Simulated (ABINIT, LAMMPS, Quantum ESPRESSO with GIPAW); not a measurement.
# 29Si and 1H NMR of a model of amorphous hydroxylated silica, part 2 of 3

LAMMPS and Quantum ESPRESSO with GIPAW; PBE.

So far. Step 1 (Melt and quench): After the quench: 4 Li replaced by H on a nearby anion, under-bonded ones first and one H each.

**3. Ground state in pw.x**

Level of this step: DFT, PBE, plane-wave PAW (pslibrary 1.0.0 recipes), scalar-relativistic, ground state (Quantum ESPRESSO with GIPAW).

The magnetic response is built on the occupied wave functions of its own program, converged tightly since errors pass straight into the currents. One k-point at (¼, ¼, ¼) stands for the zone, which converges faster than Γ at the same cost.

A patched development version of Quantum ESPRESSO. The PAW files were made with ld1.x from the pslibrary 1.0.0 recipes, with GIPAW reconstruction switched on.

File scf.in:

```
&control
  calculation = 'scf'
  prefix = 'x'
  outdir = './tmp/'
  pseudo_dir = './'
/
&system
  ibrav = 0
  nat = 45
  ntyp = 3
  ecutwfc = 50
  ecutrho = 330
  nbnd = 112
  nosym = .true.
/
&electrons
  conv_thr = 1.0d-09
  mixing_beta = 0.7
  electron_maxstep = 100
/
ATOMIC_SPECIES
  Si 28.085 Si.pbe-n-kjpaw_psl.1.0.0-gipaw.UPF
  H 1.008 H.pbe-kjpaw_psl.1.0.0-gipaw.UPF
  O 15.999 O.pbe-n-kjpaw_psl.1.0.0-gipaw.UPF
CELL_PARAMETERS angstrom
  8.38189998 0.07701264 0.03216732
  0.07452611 8.33755671 -0.09201326
  0.03115612 -0.09260176 8.70382713
ATOMIC_POSITIONS crystal
  Si 0.17435541 0.07175452 0.06413385
  Si 0.65849542 0.35195759 0.11341448
  Si 0.11967725 0.74357914 0.93219093
  Si 0.32046024 0.53762460 0.13418486
  Si 0.77591583 0.65995481 0.27819612
  Si 0.94203166 0.11540792 0.53063011
  Si 0.46131432 0.77828116 0.37104289
  Si 0.76930686 0.79709487 0.95628153
  Si 0.24243401 0.90688663 0.62187432
  Si 0.16335322 0.29259616 0.34766188
  Si 0.41181003 0.23701112 0.61081384
  Si 0.63391168 0.09989677 0.37515537
  Si 0.86134884 0.15735266 0.88628645
  H 0.40818784 0.31748307 0.85935257
  H 0.36326857 0.05893337 0.87687415
  H 0.61278728 0.61608688 0.82691144
  H -0.02881977 0.78243775 0.40634742
  O 0.93365856 0.69673968 0.90701003
  O 0.37742174 0.70014710 0.22111083
  O 0.74748002 0.79259032 0.14340329
  O 0.08567685 0.97859501 0.53418010
  O 0.12727099 0.88269207 0.06689110
  O 0.18886613 0.81995587 0.77610264
  O 0.73808568 0.29989081 0.94707307
  O 0.33742204 0.77430299 0.51585074
  O 0.35791518 0.05740109 0.66909170
  O 0.61573569 0.72597088 0.86577708
  O 0.22782814 0.58828371 0.97804565
  O 0.62676388 0.67900716 0.40253908
  O 0.02954368 0.17059176 0.97907407
  O 0.78059758 0.98427290 0.90979444
  O 0.47674448 0.42389683 0.08966656
  O 0.19122182 0.44538936 0.23969408
  O 0.94607102 0.67702140 0.36367077
  O 0.65665399 0.19332005 0.21686214
  O 0.98781700 0.27082713 0.42768427
  O 0.34622135 0.10256414 0.98125545
  O 0.28277845 0.30790065 0.49221608
  O 0.50034138 0.96579073 0.34379741
  O 0.80075451 0.02128956 0.43834915
  O 0.43231253 0.35718951 0.75720143
  O 0.77209771 0.48263989 0.19639673
  O 0.89561020 0.17817323 0.70305264
  O 0.19549655 0.13193890 0.24104060
  O 0.57841321 0.22268424 0.51463367
K_POINTS crystal
  1
  0.25 0.25 0.25 1
```

Command:

```bash
> mpirun -np 8 pw.x -in scf.in > scf.out
```

Log:

```text
[banner, memory and clock lines left out]
bravais-lattice index     =            0
     lattice parameter (alat)  =      15.8403  a.u.
     unit-cell volume          =    4103.8850 (a.u.)^3
     number of atoms/cell      =           45
     number of atomic types    =            3
     number of electrons       =       224.00
     number of Kohn-Sham states=          112
     kinetic-energy cutoff     =      50.0000  Ry
     charge density cutoff     =     330.0000  Ry
     scf convergence threshold =      1.0E-09
     mixing beta               =       0.7000
     number of iterations used =            8  plain     mixing
     Exchange-correlation= SLA-PW-PBX-PBC
                           (   1   4   3   4   0   0   0)
[...]
Si                4.00    28.08500     Si( 1.00)
     H                 1.00     1.00800     H ( 1.00)
     O                 6.00    15.99900     O ( 1.00)

     No symmetry found
[...]
number of k points=     1
[...]
Dense  grid:   415483 G-vectors     FFT dimensions: (  96,  96,  96)

     Smooth grid:   196071 G-vectors     FFT dimensions: (  72,  72,  75)

     Check: negative core charge=   -0.000003

     Initial potential from superposition of free atoms

     starting charge     223.9927, renormalised to     224.0000
     Starting wfcs are  168 randomized atomic wfcs

     Self-consistent Calculation

     iteration #  1     ecut=    50.00 Ry     beta= 0.70
     Davidson diagonalization with overlap
     ethr =  1.00E-02,  avg # of iterations =  2.0

     total energy              =   -1773.42466546 Ry
     estimated scf accuracy    <      13.51565507 Ry

     iteration #  2     ecut=    50.00 Ry     beta= 0.70
     Davidson diagonalization with overlap
     ethr =  6.03E-03,  avg # of iterations =  9.0

     total energy              =   -1781.86948710 Ry
     estimated scf accuracy    <       5.43115458 Ry

     iteration #  3     ecut=    50.00 Ry     beta= 0.70
     Davidson diagonalization with overlap
     ethr =  2.42E-03,  avg # of iterations =  2.0

     total energy              =   -1781.52969901 Ry
     estimated scf accuracy    <       1.59417849 Ry

     iteration #  4     ecut=    50.00 Ry     beta= 0.70
     Davidson diagonalization with overlap
     ethr =  7.12E-04,  avg # of iterations =  6.0

     total energy              =   -1782.75997770 Ry
     estimated scf accuracy    <       0.39237385 Ry

     iteration #  5     ecut=    50.00 Ry     beta= 0.70
     Davidson diagonalization with overlap
     ethr =  1.75E-04,  avg # of iterations =  3.0

     total energy              =   -1782.83691494 Ry
     estimated scf accuracy    <       0.04347919 Ry

     iteration #  6     ecut=    50.00 Ry     beta= 0.70
     Davidson diagonalization with overlap
     ethr =  1.94E-05,  avg # of iterations =  9.0

     total energy              =   -1782.91792447 Ry
     estimated scf accuracy    <       0.14338891 Ry

[...]
total energy              =   -1782.93221869 Ry
[...]
iteration # 23     ecut=    50.00 Ry     beta= 0.70
     Davidson diagonalization with overlap
     ethr =  8.84E-12,  avg # of iterations =  2.0

     total energy              =   -1782.93221869 Ry
     estimated scf accuracy    <          7.7E-09 Ry

     iteration # 24     ecut=    50.00 Ry     beta= 0.70
     Davidson diagonalization with overlap
     ethr =  3.42E-12,  avg # of iterations =  3.0

     total energy              =   -1782.93221869 Ry
     estimated scf accuracy    <          1.4E-09 Ry

     iteration # 25     ecut=    50.00 Ry     beta= 0.70
     Davidson diagonalization with overlap
     ethr =  6.29E-13,  avg # of iterations =  6.0

     End of self-consistent calculation
     [one-electron energies left out]

!    total energy              =   -1782.93221870 Ry
     total all-electron energy =    -11764.141289 Ry
     estimated scf accuracy    <          2.2E-10 Ry

     The total energy is the sum of the following terms:
     one-electron contribution =    -688.42288538 Ry
     hartree contribution      =     459.29421124 Ry
     xc contribution           =    -296.95720168 Ry
     ewald contribution        =    -526.41520460 Ry
     one-center paw contrib.   =    -730.43113827 Ry

     convergence has been achieved in  25 iterations
[...]
```

Wall time 79 s (8 MPI ranks of Arm Neoverse V2, shared host); peak memory 2.1 GiB; 11 min of CPU time.

**4. Magnetic response**

Linear response to a magnetic field of long wavelength gives the induced current, and from it the shielding tensor of every atom at once.

File nmr.in:

```
&inputgipaw
  job = 'nmr'
  prefix = 'x'
  tmp_dir = './tmp/'
  restart_mode = 'from_scratch'
  verbosity = 'low'
  q_gipaw = 0.01
  spline_ps = .true.
  conv_threshold = 1.0d-12
  use_nmr_macroscopic_shape = .false.
  pawproj(1) = .true.
  pawproj(2) = .true.
  pawproj(3) = .true.
/
```

Command:

```bash
> mpirun -np 8 gipaw.x -in nmr.in > nmr.out
```

Log:

```text
[banner, memory and clock lines left out]
[a note of our patched build left out]

     Parallelizing q-star over 1 images

     IMPORTANT: XC functional enforced from input :
     Exchange-correlation= PBE
                           (   1   4   3   4   0   0   0)
     Any further DFT definition will be discarded
     Please, verify this is what you really want

     Check: negative core charge=   -0.000003
[...]
projs nearly linearly dependent: l=0  n1,n2= 1, 2  s=  0.99968852
[...]
alpha_pv=     38.8450 eV

     spline_ps is .false., expect some extrapolation errors

     q-space interpolation up to    60.00 Rydberg

     GIPAW job: nmr
     NMR macroscopic correction: no
[...]
Computing the magnetic susceptibility     isolve=0    ethr=  0.1000E-11
     Starting from scratch
     k-point #    1 of     1      pool #  1    cpu time:       1.7

     End of magnetic susceptibility calculation

     f-sum rule (1st term):
          -210.9672          0.0507          0.0774
             0.0530       -211.0199          0.0439
             0.0786          0.0447       -211.0392

     f-sum rule (2nd term):
            -4.8561          0.0134         -0.0064
             0.0128         -4.8057          0.0263
            -0.0070          0.0265         -4.7931

     f-sum rule (should be  -215.8184):
          -215.8233          0.0641          0.0710
             0.0658       -215.8255          0.0702
             0.0716          0.0711       -215.8323

[... susceptibilities left out ...]
     Contributions to the NMR chemical shifts: -------------------------------

     Macroscopic shape contribution in ppm:                    0.00
             0.0000          0.0000          0.0000
             0.0000          0.0000          0.0000
             0.0000          0.0000          0.0000

     Core contribution in ppm:

     Atom  1  Si  pos: (  0.175223  0.072265  0.066475)  core sigma:         837.79
     Atom  2  Si  pos: (  0.662014  0.354875  0.116428)  core sigma:         837.79
     Atom  3  Si  pos: (  0.129747  0.730410  0.960243)  core sigma:         837.79
     Atom  4  Si  pos: (  0.325723  0.536216  0.134660)  core sigma:         837.79
     Atom  5  Si  pos: (  0.782779  0.660486  0.284600)  core sigma:         837.79
[...]
Atom 13  Si  pos: (  0.865999  0.154635  0.921859)  core sigma:         837.79
     Atom 14  H   pos: (  0.414184  0.310045  0.890395)  core sigma:           0.00
     Atom 15  H   pos: (  0.367034  0.052269  0.911255)  core sigma:           0.00
     Atom 16  H   pos: (  0.621308  0.609292  0.854217)  core sigma:           0.00
     Atom 17  H   pos: ( -0.020351  0.773506  0.413234)  core sigma:           0.00
     Atom 18  O   pos: (  0.943178  0.691577  0.937734)  core sigma:         271.07
     Atom 19  O   pos: (  0.384450  0.697433  0.223355)  core sigma:         271.07
     Atom 20  O   pos: (  0.755023  0.793641  0.143072)  core sigma:         271.07
     Atom 21  O   pos: (  0.096359  0.968256  0.544256)  core sigma:         271.07
     Atom 22  O   pos: (  0.135361  0.878409  0.060256)  core sigma:         271.07
[...]
Atom 45  O   pos: (  0.582277  0.221124  0.534148)  core sigma:         271.07

     Bare contribution in ppm:

     Atom  1  Si  pos: (  0.175223  0.072265  0.066475)  bare sigma:         -26.52
[...]
Atom  2  Si  pos: (  0.662014  0.354875  0.116428)  bare sigma:         -25.70
[...]
Atom  3  Si  pos: (  0.129747  0.730410  0.960243)  bare sigma:         -26.05
[...]
Atom  4  Si  pos: (  0.325723  0.536216  0.134660)  bare sigma:         -25.88
[...]
Atom  5  Si  pos: (  0.782779  0.660486  0.284600)  bare sigma:         -26.65
[...]
Atom 13  Si  pos: (  0.865999  0.154635  0.921859)  bare sigma:         -25.64
[...]
Atom 21  O   pos: (  0.096359  0.968256  0.544256)  Total sigma:         199.37
[...]
O      21    anisotropy:     75.02    eta:    0.1687
[...]
Atom 22  O   pos: (  0.135361  0.878409  0.060256)  Total sigma:         193.08
[...]
O      22    anisotropy:     54.99    eta:    0.3070
[...]
Atom 23  O   pos: (  0.199032  0.808739  0.797595)  Total sigma:         210.99
[...]
O      23    anisotropy:     89.83    eta:    0.1169
[...]
Atom 24  O   pos: (  0.744236  0.294608  0.982939)  Total sigma:         210.34
[...]
O      24    anisotropy:     70.78    eta:    0.2735
[...]
Atom 25  O   pos: (  0.346207  0.767570  0.528432)  Total sigma:         211.01
[...]
O      25    anisotropy:     73.39    eta:    0.2836
[...]
Atom 26  O   pos: (  0.360895  0.052991  0.695499)  Total sigma:         191.37
[...]
O      26    anisotropy:     46.88    eta:    0.3888
[...]
Atom 27  O   pos: (  0.625378  0.718187  0.893379)  Total sigma:         258.01
[...]
O      27    anisotropy:     61.83    eta:    0.2651
[...]
Atom 28  O   pos: (  0.236682  0.576431  1.009976)  Total sigma:         214.52
[...]
O      28    anisotropy:     68.62    eta:    0.2369
[...]
Atom 29  O   pos: (  0.634266  0.676693  0.412931)  Total sigma:         194.21
[...]
O      29    anisotropy:     59.23    eta:    0.3219
[...]
Atom 30  O   pos: (  0.034698  0.159136  1.014868)  Total sigma:         199.85
[...]
O      30    anisotropy:     77.38    eta:    0.1642
[...]
Atom 31  O   pos: (  0.792692  0.976138  0.936882)  Total sigma:         210.74
[...]
O      31    anisotropy:     82.58    eta:    0.0916
[...]
Atom 32  O   pos: (  0.480823  0.425023  0.090282)  Total sigma:         205.32
[...]
O      32    anisotropy:     79.84    eta:    0.0665
[...]
Atom 33  O   pos: (  0.196063  0.442120  0.244733)  Total sigma:         202.52
[...]
O      33    anisotropy:     79.93    eta:    0.3965
[...]
Atom 34  O   pos: (  0.953395  0.678081  0.373819)  Total sigma:         243.92
[...]
O      34    anisotropy:     48.30    eta:    0.2682
[...]
Atom 35  O   pos: (  0.659146  0.195925  0.225578)  Total sigma:         210.20
[...]
O      35    anisotropy:     86.19    eta:    0.1298
[...]
Atom 36  O   pos: (  0.991766  0.273732  0.444906)  Total sigma:         190.74
[...]
O      36    anisotropy:     54.07    eta:    0.8060
[...]
Atom 37  O   pos: (  0.350763  0.094357  1.019095)  Total sigma:         227.40
[...]
O      37    anisotropy:     53.61    eta:    0.4241
[...]
Atom 38  O   pos: (  0.287331  0.303417  0.508801)  Total sigma:         203.42
[...]
O      38    anisotropy:     82.13    eta:    0.2630
[...]
Atom 39  O   pos: (  0.510181  0.961433  0.348303)  Total sigma:         203.64
[...]
O      39    anisotropy:     62.86    eta:    0.1534
[...]
Atom 40  O   pos: (  0.802533  0.023690  0.458002)  Total sigma:         196.06
[...]
O      40    anisotropy:     52.56    eta:    0.4669
[...]
Atom 41  O   pos: (  0.438281  0.350889  0.783983)  Total sigma:         244.29
[...]
O      41    anisotropy:     63.30    eta:    0.0736
[...]
Atom 42  O   pos: (  0.777081  0.484987  0.201595)  Total sigma:         203.17
[...]
O      42    anisotropy:     70.34    eta:    0.2248
[...]
Atom 43  O   pos: (  0.899763  0.177683  0.731500)  Total sigma:         210.72
[...]
O      43    anisotropy:     94.13    eta:    0.1590
[...]
Atom 44  O   pos: (  0.197556  0.130368  0.249588)  Total sigma:         202.61
[...]
O      44    anisotropy:     62.86    eta:    0.2547
[...]
Atom 45  O   pos: (  0.582277  0.221124  0.534148)  Total sigma:         194.73
[...]
O      45    anisotropy:     69.44    eta:    0.1663
[...]
```

The job ended after 9.3 min (8 MPI ranks; peak memory 2.8 GiB; 74 min of CPU time).

This build of gipaw.x prints that it isn't audited and that its numbers are no references by themselves.

The f-sum rule, a check on cutoff and mesh, is missed by at most 0.014 electrons on its diagonal, or 3.1e-4 an atom. Its off-diagonal terms don't vanish on a single k-point.

[end of part 2 of 3]

[Banner, clock, file and message-heading lines were taken out of the pw.x and gipaw.x logs.]

[Logs are printed without paths, hosts, clocks, repeated set-up lines and the standing remarks that a program may print on its own settings, such as how far it seeks lower states.]

[Hosts, paths, dates, database ids (printed as entryN), source tags and the programs' standing remarks are cut or masked in the printed files.]

[Where a shifted k mesh is named, it is that of the shielding runs; field gradients and relaxations by the unnamed code can have run on the unshifted mesh.]

[This study's Quantum ESPRESSO runs used a patched development version (8.0dev).]
